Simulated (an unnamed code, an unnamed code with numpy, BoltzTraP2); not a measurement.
# RbCuCl2 (invented, alpha-NaFeO2 type): deformation potentials from strained cells

Aim: how do the band edges of RbCuCl2 (invented, alpha-NaFeO2 type) move and split under small strains? The cell was relaxed beforehand at this level; its volume lies 16.5 % under that of the starting entry.

Program: the unnamed code. Level of theory: DFT LDA, scalar-relativistic, plane waves, PAW. Results are calculated unless marked as measured.

Most raw output is cut from this account.

## 1. Starting point

It takes space group R-3m (No. 166, trigonal). The conventional cell has a = 3.856 Å, b = 3.856 Å, c = 20.088 Å, α = 90.00°, β = 90.00°, γ = 120.00°. Nearest to Rb lie 6 Cl at 3.09 Å. Cu has 6 Cl at 2.53 Å nearest. Cl has 3 Cu at 2.53 Å and 3 Rb at 3.09 Å nearest. Farther neighbours and most contacts between anions are not listed.

Structure file:

```cif
data_structure
_symmetry_space_group_name_H-M 'P 1'
_symmetry_Int_Tables_number 1
_cell_length_a 7.0565
_cell_length_b 7.0565
_cell_length_c 7.0565
_cell_angle_alpha 31.711
_cell_angle_beta 31.711
_cell_angle_gamma 31.711
_cell_volume 86.21
loop_
_atom_site_label
_atom_site_type_symbol
_atom_site_fract_x
_atom_site_fract_y
_atom_site_fract_z
_atom_site_occupancy
Rb1 Rb 0.00000 0.00000 0.00000 1
Cu2 Cu 0.50000 0.50000 0.50000 1
Cl3 Cl 0.22663 0.22663 0.22663 1
Cl4 Cl 0.77337 0.77337 0.77337 1
```

## 2. Tight relaxation

The runs that follow take small differences, which need a base closer to rest than an ordinary relaxation gives.

Input file input.yaml:

```yaml
crystal:
  lattice:
    - [1.9278962211, 1.1130715657, 6.696122985]
    - [-1.9278962211, 1.1130715657, 6.696122985]
    - [0.0, -2.226142641, 6.6961230665]
  atoms:
    - { symbol: Rb, position: [1.0, 0.0, 0.0] }
    - { symbol: Cu, position: [0.5, 0.5, 0.5] }
    - { symbol: Cl, position: [0.2266256134, 0.2266256134, 0.2266256134] }
    - { symbol: Cl, position: [0.7733743866, 0.7733743866, 0.7733743866] }
kpoints:
  mp_grid: { grid: [9, 9, 9] }
hamiltonian:
  xc: lda
scf:
  occupations: { method: fixed }
output:
  forces: true
  stress: true
  eigenvalues: true
  write_density: true
  write_potential: true
  elf: true
  volumetric_format: npy
relax:
  adjacent_minimum: "off"
  f_tol: 0.001
  max_steps: 60
  cell: { stress_tol: 0.01 }
```

Command:

```
> dft run input.yaml --threads 2 --pin off --max-ram 5120MiB --backend cpu --events-out ev --progress --plain --runs-dir out
```

Wall time 16 s (2 threads of Arm Neoverse V2, shared host); peak memory 0.46 GiB; 31 s of CPU time.

Little changed from the start: no atom moved by 0.005 Å and no cell edge by 0.1 %.

Numbers from this step:

```yaml
free_energy: -11818.6487 eV
pressure: 0.004651 GPa
energy_per_atom: -2954.6622 eV
volume_per_atom: 21.55 Å³
vbm_k: 0.4444, 0.4444, 0.4444
cbm_k: 0, 0, 0
gap_on_the_ground_state_mesh: 1.361 eV
direct_gap_on_the_ground_state_mesh: 1.440 eV
```

## 3. Effective masses

Central differences along 13 directions give the curvature at each extremum. Two step lengths are used, which the caption names.

Input file input.yaml:

```yaml
crystal:
  lattice:
    - [1.927779309, 1.1130040664, 6.6967036778]
    - [-1.927779309, 1.1130040664, 6.6967036778]
    - [0.0, -2.2260076425, 6.6967037593]
  atoms:
    - { symbol: Rb, position: [1.0, 0.0, 0.0] }
    - { symbol: Cu, position: [0.5, 0.5, 0.5] }
    - { symbol: Cl, position: [0.2266582618, 0.2266582618, 0.2266582618] }
    - { symbol: Cl, position: [0.7733417382, 0.7733417382, 0.7733417382] }
kpoints:
  mp_grid: { grid: [9, 9, 9] }
hamiltonian:
  xc: lda
scf:
  occupations: { method: gaussian, width: 0.01 }
  n_extra_bands: 10
output:
  eigenvalues: true
  eigenstates:
    kpoints:
      - [0.0, 0.0, 0.0]
      - [0.002454525, -0.002454525, 0.0]
      - [0.001417121, 0.001417121, -0.002834241]
      - [0.008526508, 0.008526508, 0.008526508]
      - [0.002737667, -0.000733555, -0.002004111]
      - [0.000733555, -0.002737667, 0.002004111]
      - [0.007764763, 0.00429354, 0.006029152]
      - [-0.00429354, -0.007764763, -0.006029152]
      [... 151 more points cut here ...]
checkpoint:
  read: start.run
  write: ck
  compress: false
  write_wavefunctions: false
  write_every: 100000
```

Elapsed: 11 s, on 2 threads; peak memory 0.45 GiB.

Numbers from this step:

```yaml
gap: 1.358 eV
direct_gap_on_the_ground_state_mesh: 1.439 eV
least_direct_gap_at_the_extrema: 1.440 eV
```

Principal masses from central differences at 0.008 and 0.03 1/Å; none where several bands meet, where no mass tensor could be fitted or where the gap at the point is too small for a parabola. Band extrema:

| band | point | k1 | k2 | k3 | valleys in the zone | degeneracy | E - E_VBM (eV) | direct gap there (eV) | m1 (m_e) | m2 (m_e) | m3 (m_e) | DOS mass of one valley (m_e) | conductivity mass (m_e) | non-parabolicity (1/eV) |
| --- | --- | --- | --- | --- | --- | --- | --- | --- | --- | --- | --- | --- | --- | --- |
| conduction | Γ | 0 | 0 | 0 | 1 | 1 | 1.358 | 1.44 | 0.323 | 0.323 | 0.346 | 0.331 | 0.33 | - |
| valence | T | -0.5 | -0.5 | -0.5 | 1 | 2 | 0 | 2.79 | - | - | - | - | - | - |
| valence | L | 0 | 0 | -0.5 | 3 | 1 | -0.0653 | 3.037 | 1.04 | 3.05 | 10.9 | 3.26 | 2.18 | - |

The refined gap is 1.358 eV, within a few meV of the value on the ground-state mesh.

## 4. Strained cell: uniform, +0.5 %

Uniform scaling of the cell gives the volume potentials and the stiffness against it.

The cell differs from the one that the last finished run ended in (a 7.057 → 7.092 Å, b 7.057 → 7.092 Å, c 7.057 → 7.092 Å).

Input file input.yaml:

```yaml
crystal:
  lattice:
    - [1.9374182055, 1.1185690868, 6.7301871962]
    - [-1.9374182055, 1.1185690868, 6.7301871962]
    - [0.0, -2.2371376807, 6.7301872781]
  atoms:
    - { symbol: Rb, position: [1.0, 0.0, 0.0] }
    - { symbol: Cu, position: [0.5, 0.5, 0.5] }
    - { symbol: Cl, position: [0.2266582618, 0.2266582618, 0.2266582618] }
    - { symbol: Cl, position: [0.7733417382, 0.7733417382, 0.7733417382] }
kpoints:
  mp_grid: { grid: [6, 6, 6] }
hamiltonian:
  xc: lda
scf:
  occupations: { method: gaussian, width: 0.01 }
  n_extra_bands: 8
output:
  forces: true
  stress: true
  eigenvalues: true
  eigenstates: { kpoints: [[0.0, 0.0, 0.0], [0.5, 0.5, 0.5]] }
  write_potential: true
  volumetric_format: npy
relax:
  adjacent_minimum: "off"
  f_tol: 0.002
  max_steps: 30
```

It took 5.6 s on 2 threads; peak memory 0.39 GiB; 11 s of CPU time.

No atom moved by 0.005 Å in the relaxation.

From the run's Fermi level; bands 1 to 21 are filled. Levels at the listed points:

| k1 | k2 | k3 | band 19 (eV) | band 20 (eV) | band 21 (eV) | band 22 (eV) | band 23 (eV) | band 24 (eV) |
| --- | --- | --- | --- | --- | --- | --- | --- | --- |
| 0 | 0 | 0 | -1.568 | -0.7285 | -0.7285 | 0.6519 | 3.051 | 3.142 |
| 0.5 | 0.5 | 0.5 | -1.57 | -0.6519 | -0.6519 | 2.115 | 2.161 | 2.71 |

The pressure is -0.66 GPa.

## 5. Strained cell: uniform, -0.5 %

The same strain reversed: the difference of the two runs gives the linear term.

The cell differs from the one that the last finished run ended in (a 7.092 → 7.022 Å, b 7.092 → 7.022 Å, c 7.092 → 7.022 Å).

input.yaml: that of step 4 with these lines changed.

```diff
@@ -2,5 +2,5 @@
   lattice:
-    - [1.9374182055, 1.1185690868, 6.7301871962]
-    - [-1.9374182055, 1.1185690868, 6.7301871962]
-    - [0.0, -2.2371376807, 6.7301872781]
+    - [1.9181404124, 1.1074390461, 6.6632201594]
+    - [-1.9181404124, 1.1074390461, 6.6632201594]
+    - [0.0, -2.2148776042, 6.6632202405]
   atoms:
```

Wall time 5.5 s (2 threads); peak memory 0.39 GiB.

No atom moved by 0.005 Å in the relaxation.

From the run's Fermi level; bands 1 to 21 are filled. Levels at the listed points:

| k1 | k2 | k3 | band 19 (eV) | band 20 (eV) | band 21 (eV) | band 22 (eV) | band 23 (eV) | band 24 (eV) |
| --- | --- | --- | --- | --- | --- | --- | --- | --- |
| 0 | 0 | 0 | -1.672 | -0.7933 | -0.7933 | 0.7067 | 3.049 | 3.091 |
| 0.5 | 0.5 | 0.5 | -1.673 | -0.7067 | -0.7067 | 2.099 | 2.263 | 2.684 |

The pressure is 0.73 GPa.

## 6. Strained cell: along x, +0.5 %

A stretch along x gives the potentials and stresses for that axis.

input.yaml: that of step 5 with these lines changed.

```diff
@@ -2,5 +2,5 @@
   lattice:
-    - [1.9181404124, 1.1074390461, 6.6632201594]
-    - [-1.9181404124, 1.1074390461, 6.6632201594]
-    - [0.0, -2.2148776042, 6.6632202405]
+    - [1.9374182055, 1.1130040664, 6.6967036778]
+    - [-1.9374182055, 1.1130040664, 6.6967036778]
+    - [0.0, -2.2260076425, 6.6967037593]
   atoms:
```

Wall time 12 s (2 threads); peak memory 0.44 GiB.

The steps of the relaxation:

| step | energy less that of the first step (eV) | largest force component (eV/Å) |
| --- | --- | --- |
| 1 | 0.0000 | 0.0182 |
| 2 | -0.0001 | 0.0147 |
| 3 | -0.0002 | 0.0011 |

The run keeps the 4 symmetry operations that it works with, so distortions that break them were not tested.

The atoms that moved most (Å):

| atom | dx | dy | dz | length |
| --- | --- | --- | --- | --- |
| Cl3 | 0.000 | 0.012 | -0.001 | 0.012 |
| Cl4 | 0.000 | -0.012 | 0.001 | 0.012 |

Final coordinates:

```xyz
4
Lattice="1.9374 1.1130 6.6967 -1.9374 1.1130 6.6967 0.0000 -2.2260 6.6967" Properties=species:S:1:pos:R:3 pbc="T T T"
Rb    1.9374    1.1130    6.6967
Cu    0.0000    0.0000   10.0451
Cl    0.0000    0.0118    4.5525
Cl    0.0000   -0.0118   15.5376
```

From the run's Fermi level; bands 1 to 21 are filled. Levels at the listed points:

| k1 | k2 | k3 | band 19 (eV) | band 20 (eV) | band 21 (eV) | band 22 (eV) | band 23 (eV) | band 24 (eV) |
| --- | --- | --- | --- | --- | --- | --- | --- | --- |
| 0 | 0 | 0 | -1.612 | -0.772 | -0.7465 | 0.6663 | 3.056 | 3.115 |
| 0.5 | 0.5 | 0.5 | -1.613 | -0.6917 | -0.6663 | 2.12 | 2.183 | 2.69 |

First to last step the energy falls by 0.000 eV; the largest move, 0.012 Å, is that of Cl3 and 1 other atom alike.

## 7. Strained cell: along x, -0.5 %

input.yaml: that of step 6 with these lines changed.

```diff
@@ -2,4 +2,4 @@
   lattice:
-    - [1.9374182055, 1.1130040664, 6.6967036778]
-    - [-1.9374182055, 1.1130040664, 6.6967036778]
+    - [1.9181404124, 1.1130040664, 6.6967036778]
+    - [-1.9181404124, 1.1130040664, 6.6967036778]
     - [0.0, -2.2260076425, 6.6967037593]
```

It took 13 s on 2 threads; peak memory 0.43 GiB.

Step by step:

| step | energy less that of the first step (eV) | largest force component (eV/Å) |
| --- | --- | --- |
| 1 | 0.0000 | 0.0178 |
| 2 | -0.0001 | 0.0143 |
| 3 | -0.0002 | 0.0012 |

Forces are held to the 4 operations that the run works with; a distortion that breaks them can't arise in this run.

The atoms that moved most (Å):

| atom | dx | dy | dz | length |
| --- | --- | --- | --- | --- |
| Cl3 | 0.000 | -0.011 | 0.001 | 0.011 |
| Cl4 | 0.000 | 0.011 | -0.001 | 0.011 |

Final coordinates:

```cif
data_structure
_symmetry_space_group_name_H-M 'P 1'
_symmetry_Int_Tables_number 1
_cell_length_a 7.0544
_cell_length_b 7.0544
_cell_length_c 7.0570
_cell_angle_alpha 31.672
_cell_angle_beta 31.672
_cell_angle_gamma 31.556
_cell_volume 85.78
loop_
_atom_site_label
_atom_site_type_symbol
_atom_site_fract_x
_atom_site_fract_y
_atom_site_fract_z
_atom_site_occupancy
Rb1 Rb 0.00000 0.00000 0.00000 1
Cu2 Cu 0.50000 0.50000 0.50000 1
Cl3 Cl 0.22500 0.22500 0.23008 1
Cl4 Cl 0.77500 0.77500 0.76992 1
```

From the run's Fermi level; bands 1 to 21 are filled. Levels at the listed points:

| k1 | k2 | k3 | band 19 (eV) | band 20 (eV) | band 21 (eV) | band 22 (eV) | band 23 (eV) | band 24 (eV) |
| --- | --- | --- | --- | --- | --- | --- | --- | --- |
| 0 | 0 | 0 | -1.641 | -0.7878 | -0.7616 | 0.6791 | 3.033 | 3.106 |
| 0.5 | 0.5 | 0.5 | -1.641 | -0.705 | -0.6791 | 2.085 | 2.229 | 2.687 |

## 8. Strained cell: along z, +0.5 %

A stretch along z gives the potentials and stresses for that axis.

The cell differs from the one that the last finished run ended in (a 7.054 → 7.089 Å, b 7.054 → 7.089 Å, c 7.057 → 7.089 Å).

input.yaml: that of step 7 with these lines changed.

```diff
@@ -2,5 +2,5 @@
   lattice:
-    - [1.9181404124, 1.1130040664, 6.6967036778]
-    - [-1.9181404124, 1.1130040664, 6.6967036778]
-    - [0.0, -2.2260076425, 6.6967037593]
+    - [1.927779309, 1.1130040664, 6.7301871962]
+    - [-1.927779309, 1.1130040664, 6.7301871962]
+    - [0.0, -2.2260076425, 6.7301872781]
   atoms:
```

Run time: 4.2 s. Hardware: 2 threads; peak memory 0.38 GiB; 8.2 s of CPU time.

From the run's Fermi level; bands 1 to 21 are filled. Levels at the listed points:

| k1 | k2 | k3 | band 19 (eV) | band 20 (eV) | band 21 (eV) | band 22 (eV) | band 23 (eV) | band 24 (eV) |
| --- | --- | --- | --- | --- | --- | --- | --- | --- |
| 0 | 0 | 0 | -1.596 | -0.7434 | -0.7434 | 0.6644 | 3.029 | 3.133 |
| 0.5 | 0.5 | 0.5 | -1.597 | -0.6645 | -0.6645 | 2.083 | 2.206 | 2.706 |

## 9. Strained cell: along z, -0.5 %

The cell differs from the one that the last finished run ended in (a 7.089 → 7.025 Å, b 7.089 → 7.025 Å, c 7.089 → 7.025 Å, α 31.6 → 31.9°, β 31.6 → 31.9°, γ 31.6 → 31.9°).

input.yaml: that of step 8 with these lines changed.

```diff
@@ -2,5 +2,5 @@
   lattice:
-    - [1.927779309, 1.1130040664, 6.7301871962]
-    - [-1.927779309, 1.1130040664, 6.7301871962]
-    - [0.0, -2.2260076425, 6.7301872781]
+    - [1.927779309, 1.1130040664, 6.6632201594]
+    - [-1.927779309, 1.1130040664, 6.6632201594]
+    - [0.0, -2.2260076425, 6.6632202405]
   atoms:
```

Elapsed: 4 s, on 2 threads; peak memory 0.38 GiB; 7.7 s of CPU time.

From the run's Fermi level; bands 1 to 21 are filled. Levels at the listed points:

| k1 | k2 | k3 | band 19 (eV) | band 20 (eV) | band 21 (eV) | band 22 (eV) | band 23 (eV) | band 24 (eV) |
| --- | --- | --- | --- | --- | --- | --- | --- | --- |
| 0 | 0 | 0 | -1.642 | -0.7768 | -0.7768 | 0.6929 | 3.072 | 3.101 |
| 0.5 | 0.5 | 0.5 | -1.644 | -0.6929 | -0.6929 | 2.134 | 2.217 | 2.686 |

## 10. Deformation potentials

Levels of different cells share no zero. Differences between bands need none; single edges are taken against a deep semicore band.

This step: DFT LDA, scalar-relativistic, plane waves, PAW (unnamed code with numpy post-processing).

Numbers from this step:

```yaml
modulus_for_uniform_scaling_voigt: 46.1 GPa
conduction_volume_potential: -5.423 eV, from the deepest semicore band
valence_volume_potential: -1.77 eV, from the deepest semicore band
longitudinal_constants: 26.8, 26.8, 77.4 GPa, along x, y and z of the run's Cartesian frame, ions relaxed
effective_acoustic_potentials: 6.33, 2.65 eV, electrons and holes, as the scattering model takes them: the volume part, with a shear part where a uniaxial potential or b and d were obtained; below cubic symmetry the r.m.s. over the strain directions that were run, each counted once
bulk_modulus: 45.4 GPa
volume_deformation_potential_of_the_gap: -3.653 eV, dE_gap/dlnV
pressure_coefficient_of_the_gap: 72.8 meV/GPa
```

Central differences at +-0.005; hydro per unit volume strain; mean over a degenerate set; potential at the nuclei: smooth potential under a Gaussian of 0.2 Å, mean over atoms; neither reference gives absolute potentials. Deformation, by row:

| strain | band | point | kx (Å⁻¹) | ky (Å⁻¹) | kz (Å⁻¹) | dE/d(strain), from the electrostatic potential at the nuclei (eV) | the same from the deepest semicore band (eV) | lowest branch less the mean (eV) | highest branch less the mean (eV) |
| --- | --- | --- | --- | --- | --- | --- | --- | --- | --- |
| hydro | conduction | Γ | 0 | 0 | 0 | - | -5.423 | - | - |
| hydro | valence | T | 0 | 0 | -0.469 | - | -1.77 | 0 | 0 |
| xx | conduction | Γ | 0 | 0 | 0 | - | -4.165 | - | - |
| xx | valence | T | 0 | 0 | -0.469 | - | -1.588 | -2.563 | 2.563 |
| zz | conduction | Γ | 0 | 0 | 0 | - | -7.922 | - | - |
| zz | valence | T | 0 | 0 | -0.469 | - | -2.234 | 0 | 0 |

One per cent more volume, by uniform scaling, moves the gap of 1.36 eV by -37 meV.

## 11. Outcome

```yaml
modulus_for_uniform_scaling_voigt: 46.1 GPa
conduction_volume_potential: -5.423 eV, from the deepest semicore band
valence_volume_potential: -1.77 eV, from the deepest semicore band
longitudinal_constants: 26.8, 26.8, 77.4 GPa, along x, y and z of the run's Cartesian frame, ions relaxed
effective_acoustic_potentials: 6.33, 2.65 eV, electrons and holes, as the scattering model takes them: the volume part, with a shear part where a uniaxial potential or b and d were obtained; below cubic symmetry the r.m.s. over the strain directions that were run, each counted once
bulk_modulus: 45.4 GPa
volume_deformation_potential_of_the_gap: -3.653 eV, dE_gap/dlnV
pressure_coefficient_of_the_gap: 72.8 meV/GPa
```

**Reading.** The gap changes by -3.65 eV per unit of uniform volume strain, and by 73 meV per GPa of hydrostatic pressure. Uniform shrinking of the cell opens the gap. Pressure strains the axes unevenly, so the pressure coefficient follows from the strain along each axis and is not the volume potential over the bulk modulus. Differences between bands need no reference. Shifts of a single edge depend on the reference, and the one used here is not absolute. Spin–orbit coupling is left out, which can shift and split bands of the heavier elements. The structure was built on a prototype and is not known to exist; its stability against other structures was not tested. A zone-centre mode is imaginary: this structure is unstable and would distort. An elastic constant combination is negative: this structure is mechanically unstable. Below cubic symmetry pressure strains the axes unequally, so the pressure coefficient is built from the potentials along the axes and differs from −a/B.

[Launcher and loader lines and one remark on files are left out of these logs.]

[Logs are printed without paths, hosts, clocks, repeated set-up lines and the standing remarks that a program may print on its own settings, such as how far it seeks lower states.]

[Hosts, paths, dates, database ids (printed as entryN), source tags and the programs' standing remarks are cut or masked in the printed files.]
